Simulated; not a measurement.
# Interface layers in Pt/BeO/Re, part 5 of 7

The clean Pt/BeO/Re junction against two with a changed interface. The lower electrode is Pt fcc(111), the upper one Re hcp(0001); the barrier is BeO zinc blende(111) (whole bilayers). In the first transport cell, after relaxation, the nearest pair of electrode and barrier is Pt–O at 2.20 Å, along the normal, at the lower face and Re–Be at 2.92 Å, at a slant, at the upper one. Added layers are forced onto the same net, whatever their own spacing. All share a net of side 2.754 Å, which strains the lower electrode by -1.9 %, the upper one by -0.6 % and the barrier by +2.0 %, against typed lattice constants near PBE's. The first steps treat the bulk electrodes alone.

PBE DFT, plane waves, PAW files (the session's first sound run).

So far, transmission at the Fermi level (a spin, zone mean): step 5 (T(E) of the junction, inserted clean, atomic planes in the barrier 8) 6.3e-5; step 6 (conductance, inserted clean, atomic planes in the barrier 8) 1.1e-4.

## Step 8: T(E) of the junction, inserted 1 monolayer of W at the left face, gap between the electrodes 13.87 Å

This step: PBE DFT, plane waves, PAW files; ballistic transmission by layer matching between semi-infinite leads.

System of this step: Pt/1 monolayer of W/BeO/Re. The cell holds 28 atoms: 8 Pt, 1 W, 4 O, 4 Be and 11 Re. Cell: a = 2.754 Å, b = 2.754 Å, c = 66.777 Å, α = 90.0°, β = 90.0°, γ = 120.0°. Regions: left electrode, 8 atoms (8 Pt); barrier, 9 atoms (1 W, 4 O and 4 Be); right electrode, 11 atoms (11 Re). Vacuum lies along c.

A wide window again for the changed junction, to set beside the clean one.

Contents of input.yaml:

```yaml
crystal:
  lattice:
    - [2.754, 0.0, 0.0]
    - [-1.377, 2.385033962, 0.0]
    - [0.0, 0.0, 66.7767932445]
  atoms:
    - { symbol: Pt, position: [0.66666667, 0.33333333, 0.1048268367] }
    - { symbol: Pt, position: [0.0, 0.0, 0.1399762527] }
    - { symbol: Pt, position: [0.33333333, 0.66666667, 0.1751256687] }
    - { symbol: Pt, position: [0.66666667, 0.33333333, 0.2102750848] }
    - { symbol: Pt, position: [0.0, 0.0, 0.2454245008] }
    - { symbol: Pt, position: [0.33333333, 0.66666667, 0.2805739168] }
    - { symbol: Pt, position: [0.66666667, 0.33333333, 0.3157233329] }
    - { symbol: Pt, position: [0.0, 0.0, 0.3521084616] }
    - { symbol: W, position: [0.33333333, 0.66666667, 0.3848434746] }
    - { symbol: O, position: [0.33333333, 0.66666667, 0.4169108952] }
    - { symbol: Be, position: [0.66666667, 0.33333333, 0.4242948403] }
    - { symbol: O, position: [0.66666667, 0.33333333, 0.4493632876] }
    - { symbol: Be, position: [0.0, 0.0, 0.4573403982] }
    - { symbol: O, position: [0.0, 0.0, 0.4822760893] }
    - { symbol: Be, position: [0.33333333, 0.66666667, 0.4902384207] }
    - { symbol: O, position: [0.33333333, 0.66666667, 0.5152472684] }
    - { symbol: Be, position: [0.66666667, 0.33333333, 0.5237165624] }
    - { symbol: Re, position: [0.0, 0.0, 0.5598658842] }
    - { symbol: Re, position: [0.66666667, 0.33333333, 0.5916713261] }
    - { symbol: Re, position: [0.0, 0.0, 0.6253937524] }
    - { symbol: Re, position: [0.66666667, 0.33333333, 0.6591161788] }
    - { symbol: Re, position: [0.0, 0.0, 0.6928386051] }
    - { symbol: Re, position: [0.66666667, 0.33333333, 0.7265610315] }
    - { symbol: Re, position: [0.0, 0.0, 0.7602834579] }
    - { symbol: Re, position: [0.66666667, 0.33333333, 0.7940058842] }
    - { symbol: Re, position: [0.0, 0.0, 0.8277283106] }
    - { symbol: Re, position: [0.66666667, 0.33333333, 0.8614507369] }
    - { symbol: Re, position: [0.0, 0.0, 0.8951731633] }
kpoints:
  mp_grid: { grid: [12, 12, 1] }
scf:
  occupations: { method: fermi_dirac, width: 0.1 }
  max_iter: 150
hamiltonian:
  xc: pbe
output:
  transmission:
    kmesh: [18, 18]
    e_range: [-2, 3]
    de: 0.1
    leads: [[3, 4], [22, 24]]
  dos: { projected: true, e_range: [-6, 5], de: 0.05 }
  write_potential: true
  write_density: true
  volumetric_format: npy
  elf: true
```

The run is started by

```console
$ dft run input.yaml --threads 4 --pin off --max-ram 10240MiB --backend cpu --events-out ev --progress --plain --runs-dir out
```

Numbers of over 12 decimals in the logs are rounded to 6 here.

Output:

```text
[...]
Crystal: 28 atoms, lattice volume = 438.616 Å³
Basis set: ecut = 420 eV, 8581 PW (Γ)
Bands: 213, of which v1, the nominal top of the filled ones, is band 178 counted from 1 (177 counted from 0)
Symmetry: 6 space group operations
[...]
k-points: 19 of 144 (time reversal used)
[...]
SCF iter   1: F=—  HF=-232771.666231 eV  |F-HF|=—  |Δ(HF+E_count)|=         —  Δρ=5.20e-2  dr2=5.11e3  ethr=1.77e-3  ⟨swp⟩=7.1  Hψ=16257  notcnv=0  defer=85
[...]
SCF iter  13: F=-232766.958675 eV  HF=-232766.958675 eV  |F-HF|=1.80e-8  |Δ(HF+E_count)|=   4.37e-9  Δρ=1.27e-6  dr2=1.99e-8  ethr=2.82e-11  ⟨swp⟩=2.0  Hψ=6335  notcnv=0
SCF 1 converged in 13 iterations: F = -232766.958675 eV  dr2 = 1.99e-8
[...]
transmission: 245 of 2442 steps passed
transmission: 489 of 2442 steps passed
[...]
transmission: 2442 of 2442 steps passed
[...]
SCF converged after 13 iterations
Free energy (F): -232766.958675 eV
[...]
Internal energy: -232766.242713 eV  (E = F + TS)
E sigma→0 (E₀):  -232766.600694 eV
Entropy (-TS):   -0.715963 eV (-25.570 meV/atom)
Fermi energy:    16.281061 eV
[...]
--- Band table (eV; the first three rows and the last of 19) ---
  k-point 0: bands = [... 174 lower, 15.2184, 15.2514, 15.2514, 15.3669, 15.3669, 15.4750, 15.4750, 15.6393, ... 31 higher]
  k-point 1: bands = [... 174 lower, 15.2342, 15.2580, 15.2606, 15.4363, 15.4397, 15.5560, 15.5968, 15.6501, ... 31 higher]
  k-point 2: bands = [... 174 lower, 15.3453, 15.4895, 15.5212, 15.5365, 15.6306, 15.6570, 15.7282, 15.7313, ... 31 higher]
  k-point 18: bands = [... 174 lower, 16.1196, 16.1469, 16.3005, 16.5696, 16.6072, 16.7132, 17.3304, 17.9625, ... 31 higher]
--- Transmission ---
  basis      : 55 plane waves across, 66 finite elements along
  points     : 37, standing for a mesh of 18 x 18
[...]
channels       : 1.388889e0 a spin
[...]
slowest decay  : 0.1110 /Å at (0.0000, 0.0000)
[...]
channels       : 1.314815e0 a spin
[...]
slowest decay  : 0.0245 /Å at (0.1111, 0.1111)
  junction   : crystal 0 to crystal 1, 14.52 to 45.84 Å
    transmission   : 4.177155e-5 a spin
[...]
```

The job ended after 3.5 min (4 threads of Arm Neoverse V1, shared host; peak memory 3.3 GiB; 13 min of CPU time).

This step gave:

```
free energy                                         : -232766.9587 eV
Fermi energy                                        : 16.28 eV
transmission at the Fermi level (a spin, zone mean) : 4.18e-5
channels of the lower lead                          : 1.389
channels of the upper lead                          : 1.315
potential step in the lower lead                    : 8.9 meV
potential step in the upper lead                    : 4.8 meV
```

One spin. Transmission, zone mean against energy, zero at the Fermi level:

| energy (eV) | transmission, zone mean |
| --- | --- |
| -2.00 | 4.7e-4 |
| -1.80 | 8.3e-4 |
| -1.70 | 5.6e-4 |
| -1.50 | 4.4e-4 |
| -1.40 | 5.4e-4 |
| -1.30 | 1.5e-4 |
| -1.10 | 7.7e-5 |
| -1.00 | 7.4e-5 |
| -0.80 | 9.1e-5 |
| -0.60 | 1.1e-4 |
| -0.40 | 1.1e-4 |
| -0.30 | 1.2e-4 |
| -0.10 | 8.1e-5 |
| 0.00 | 4.2e-5 |
| 0.10 | 3.3e-5 |
| 0.20 | 2.6e-5 |
| 0.40 | 3.5e-5 |
| 0.60 | 3.1e-5 |
| 0.80 | 1.4e-5 |
| 0.90 | 5.1e-5 |
| 1.10 | 3.4e-5 |
| 1.30 | 4.1e-5 |
| 1.40 | 6.6e-5 |
| 1.50 | 9.9e-4 |
| 1.60 | 3.4e-4 |
| 1.80 | 1.7e-4 |
| 2.00 | 7.1e-4 |
| 2.10 | 5.5e-4 |
| 2.30 | 7.5e-5 |
| 2.50 | 3.6e-5 |
| 2.70 | 2.4e-5 |
| 2.80 | 1.9e-5 |
| 3.00 | 1.9e-5 |

One spin. Open channels, zone mean against energy, zero at the Fermi level:

| energy (eV) | lower lead | upper lead |
| --- | --- | --- |
| -2.00 | 1.79 | 1.48 |
| -1.80 | 1.77 | 1.25 |
| -1.50 | 1.63 | 1.31 |
| -1.30 | 1.56 | 1.47 |
| -1.00 | 1.70 | 1.42 |
| -0.80 | 1.5 | 1.60 |
| -0.60 | 1.61 | 1.59 |
| -0.30 | 1.83 | 1.40 |
| -0.10 | 1.59 | 1.35 |
| 0.00 | 1.39 | 1.31 |
| 0.10 | 1.19 | 1.33 |
| 0.40 | 0.75 | 1.38 |
| 0.60 | 0.583 | 1.30 |
| 0.90 | 0.639 | 1.32 |
| 1.10 | 0.731 | 1.17 |
| 1.30 | 0.713 | 1.06 |
| 1.60 | 0.713 | 1.10 |
| 1.80 | 0.713 | 1.11 |
| 2.00 | 0.759 | 1.13 |
| 2.30 | 0.833 | 1.17 |
| 2.50 | 0.796 | 1.45 |
| 2.80 | 0.796 | 1.89 |
| 3.00 | 0.852 | 1.68 |

Transmission over k1 and k2. At 0.0000 eV from the Fermi level; zeros and values more than six decades under the largest are shown at that floor.

log10 of the mean of each cell. Values, 12 rows by 16 columns:
```
-3.6 -3.5 -4.0 -5.4 -6.1 -6.4 -5.7 -4.4 -3.4 -3.6 -5.0 -5.7 -6.2 -6.2 -5.7 -5.1
-4.9 -4.4 -4.1 -5.5 -5.7 -5.5 -5.5 -5.3 -4.0 -4.6 -5.2 -5.4 -6.3 -7.0 -6.5 -5.8
-6.6 -6.2 -5.8 -5.7 -5.4 -5.5 -5.8 -5.2 -6.5 -5.5 -5.7 -6.5 -6.4 -6.4 -6.4 -6.3
-5.3 -6.4 -5.8 -5.4 -5.6 -5.8 -6.4 -6.2 -5.8 -5.4 -5.5 -5.7 -6.5 -5.4 -5.5 -5.6
-3.9 -4.7 -5.3 -5.4 -5.6 -6.6 -5.4 -5.0 -6.3 -5.4 -6.1 -5.4 -5.5 -5.3 -4.6 -3.9
-3.3 -3.5 -3.8 -5.9 -5.8 -6.0 -5.4 -6.3 -6.3 -5.4 -6.2 -5.6 -5.9 -5.5 -3.7 -3.3
-3.6 -3.7 -4.5 -5.2 -5.4 -5.4 -6.3 -5.1 -6.3 -5.2 -5.2 -6.2 -5.4 -5.5 -5.1 -4.4
-5.0 -5.2 -5.2 -5.4 -5.9 -5.5 -5.7 -5.8 -5.8 -5.4 -6.4 -5.9 -5.7 -5.4 -5.8 -6.0
-6.5 -6.1 -6.2 -6.2 -6.3 -6.4 -5.5 -5.3 -6.3 -5.5 -5.9 -5.6 -5.4 -5.4 -5.9 -6.1
-5.3 -6.1 -6.9 -6.9 -6.2 -5.4 -5.5 -5.0 -6.5 -5.5 -5.4 -5.3 -5.6 -6.9 -5.1 -5.5
-3.9 -5.3 -5.9 -6.4 -6.2 -5.7 -4.9 -3.8 -3.5 -4.6 -5.8 -6.4 -6.0 -5.1 -3.7 -3.7
-3.3 -3.7 -5.0 -5.5 -6.4 -5.3 -4.9 -3.4 -3.2 -3.6 -5.0 -5.5 -6.5 -5.4 -4.6 -3.4
```
Columns: k1 (b1) from -0.5 to 0.444; rows upwards: k2 (b2) from -0.5 to 0.444.

Open channels of the lower lead over k1 and k2. At 0.0000 eV from the Fermi level.

Ten even steps from '_' (0.00) to '@' (3.00):
```
--**----**@@**----**----------------
----**@@**----**@@**------**----**--
**--@@**----------**@@--**----__----
******--**--------**--******--------
**@@------**------**------@@**--**--
****--------**----**--------****----
----**----------------------**------
----@@------------------------@@----
**************----__----************
------@@------------------------@@--
--------**----------------------**--
**----****--------**----**--------**
**--**--**@@------**------**------@@
**--------******--**--------**--****
**----__----**--@@**----------**@@--
----**----**------**@@**----**@@**--
------------------**----**@@**----**
**----********----**----********----
```
Columns: k1 (b1) from -0.5 to 0.444; rows upwards: k2 (b2) from -0.5 to 0.444.

Open channels of the upper lead over k1 and k2. At 0.0000 eV from the Fermi level.

Values, 12 rows by 16 columns, each cell a mean:
```
2.41 3.00 2.33 1.00 1.00 1.00 1.00 2.19 3.00 2.85 1.89 1.00 1.00 1.00 1.00 2.19
1.07 1.67 1.44 1.00 1.00 1.00 1.00 1.00 1.67 1.52 1.00 1.00 1.00 1.00 1.00 1.00
1.00 1.00 1.00 1.00 1.00 1.89 1.56 1.63 1.00 1.00 1.00 1.00 1.00 1.00 1.00 1.00
1.00 1.00 1.00 1.30 2.04 1.89 0.37 0.89 1.15 2.19 1.44 1.00 1.00 1.00 1.00 1.00
1.67 1.52 1.00 1.30 1.30 0.33 0.78 0.70 0.63 0.26 0.78 1.74 1.00 1.00 1.52 2.85
3.00 2.85 1.89 1.00 1.37 1.00 0.93 0.11 0.63 0.41 1.00 1.37 1.00 1.00 2.56 3.00
2.41 2.85 1.89 1.00 1.00 2.11 0.59 0.59 0.33 0.48 0.67 0.89 1.63 1.11 1.00 2.19
1.07 1.52 1.00 1.00 1.00 1.22 1.33 1.93 0.93 0.33 0.44 1.26 2.00 1.33 1.00 1.00
1.00 1.00 1.00 1.00 1.00 1.00 1.00 1.00 1.15 1.96 1.33 1.93 1.00 1.00 1.00 1.00
1.00 1.00 1.00 1.00 1.00 1.00 1.00 1.00 1.00 1.07 1.33 1.19 1.00 1.00 1.00 1.00
1.67 1.52 1.00 1.00 1.00 1.00 1.52 2.85 2.85 1.52 1.00 1.00 1.00 1.00 2.56 3.00
3.00 2.56 1.00 1.00 1.00 1.00 1.52 2.85 3.00 2.56 1.00 1.00 1.00 1.00 1.52 2.85
```
Columns: k1 (b1) from -0.5 to 0.444; rows upwards: k2 (b2) from -0.5 to 0.444.

Projected DOS an atom over height of the atomic layer and energy from the Fermi level. Layers: Pt Pt Pt Pt Pt Pt Pt Pt W O Be O Be O Be O Be Re Re Re Re Re Re Re Re Re Re Re; projections on atoms miss part of the total, and the computed bands can run out at the top of the range; a column is the mean of 2 neighbouring layers, the last of those left over.

Ten even steps from '_' (0.00 states/eV) to '@' (2.01 states/eV), each cell a mean:
```
________..______............
________________..--------::
________..______::********==
________::______..==++++++++
..____..--______..==--======
........==______..--------==
........--______::::::::::==
..____..::______::::::::::--
::....::::______::::::::----
++++++--..______::----------
@@%%%%++::______::========++
##++++++--______--**********
##++**++::______==****++**##
######**::______==**********
##**++**::______--++********
##++**##::______::--::::::--
@@@@@@@@..______::==++++++++
####%%##::::..__::++++++++++
**%%####--==--::..========--
++++++**==--==--..--------==
++++++**++::----::++++++++==
******##==------..========--
```
Columns: height of the atomic layer (Å) from 8.17 to 58.6 (not evenly spaced); rows upwards: energy from the Fermi level (eV) from -6 to 5.

ELF in the ca plane at fractional y = 0.000, with atoms of Pt and Be and O and Re within 0.2 Å of it. It is the smooth field of the valence electrons, not physical close to the nuclei.

Values, 5 rows by 16 columns, each cell a mean:
```
0.24 0.17 0.25 0.24 0.53 0.54 0.34 0.42 0.17 0.12 0.07 0.18 0.30 0.73 0.55 0.08
0.33 0.24 0.34 0.26 0.31 0.35 0.27 0.32 0.22 0.61 0.20 0.61 0.24 0.52 0.32 0.44
0.38 0.26 0.40 0.27 0.25 0.29 0.26 0.38 0.28 0.78 0.26 0.68 0.24 0.19 0.15 0.62
0.29 0.22 0.29 0.25 0.39 0.43 0.29 0.31 0.18 0.42 0.14 0.49 0.25 0.69 0.43 0.29
0.23 0.15 0.25 0.24 0.56 0.57 0.36 0.50 0.18 0.05 0.05 0.07 0.35 0.63 0.57 0.04
```
Columns run along c (16.0 Å, from fractional 0.28 to 0.52 of the cell), rows up along a (2.8 Å). Atoms in or near the plane, at fractional coordinates: Pt at (0.35, 0.00), Be at (0.46, 0.00), O at (0.48, 0.00).

Valence density in the ca plane at fractional y = 0.000, with atoms of Pt and Be and O and Re within 0.2 Å of it. It is the smooth field of the valence electrons, not physical close to the nuclei.

Ten steps, logarithmic in the rise over the least value, from '0' (0 e/Å³) to '9' (11 e/Å³), each cell a mean:
```
22111222222589974322221000000011112478752000
33212233322468763333321112210012221346531012
54322355422245432244432123321123321123321123
65423466532223322345532234431234321011111134
55322455432233332245532234421133321012211134
44322344322357653234431122211123321235431112
32211223222589874323321001100012212467742001
22111122222699984322221000000001002579852000
```
Columns run along c (16.0 Å, from fractional 0.28 to 0.52 of the cell), rows up along a (2.8 Å). Atoms in or near the plane, at fractional coordinates: Pt at (0.35, 0.00), Be at (0.46, 0.00), O at (0.48, 0.00).

Electrostatic potential energy in the ca plane at fractional y = 0.000, with atoms of Pt and Be and O and Re within 0.2 Å of it. With pseudopotentials it is smooth inside the atoms' cores, unlike the true potential.

Ten even steps from '0' (-51 eV) to '9' (18 eV), each cell a mean:
```
99999743586337999999999720016999999720016999
99999977898679999999999852248998899852247998
99999999999999999999999987789986689987789987
88999999999998999988999999999975579999999985
99999999999998999998999998899975579998899986
99999988899889999999999974468987789974468998
99999855687448999999999730027999999730026999
99999732585126999999999610005999999720005999
```
Columns run along c (16.0 Å, from fractional 0.42 to 0.66 of the cell; values clipped at the 3rd and 97th percentile), rows up along a (2.8 Å). Atoms in or near the plane, at fractional coordinates: Be at (0.46, 0.00), O at (0.48, 0.00), Re at (0.56, 0.00), Re at (0.63, 0.00).

At the Fermi level the transmission is 4.2e-5, as a zone mean for one spin on this coarse mesh. In the worse lead the potential repeats within 8.9 meV, which the program lets pass.

(Part 5 of 7 ends here.)

[Logs are printed without paths, hosts, clocks, repeated set-up lines and the standing remarks that a program may print on its own settings, such as how far it seeks lower states.]

[Hosts, paths, dates, database ids (printed as entryN), source tags and the programs' standing remarks are cut or masked in the printed files.]
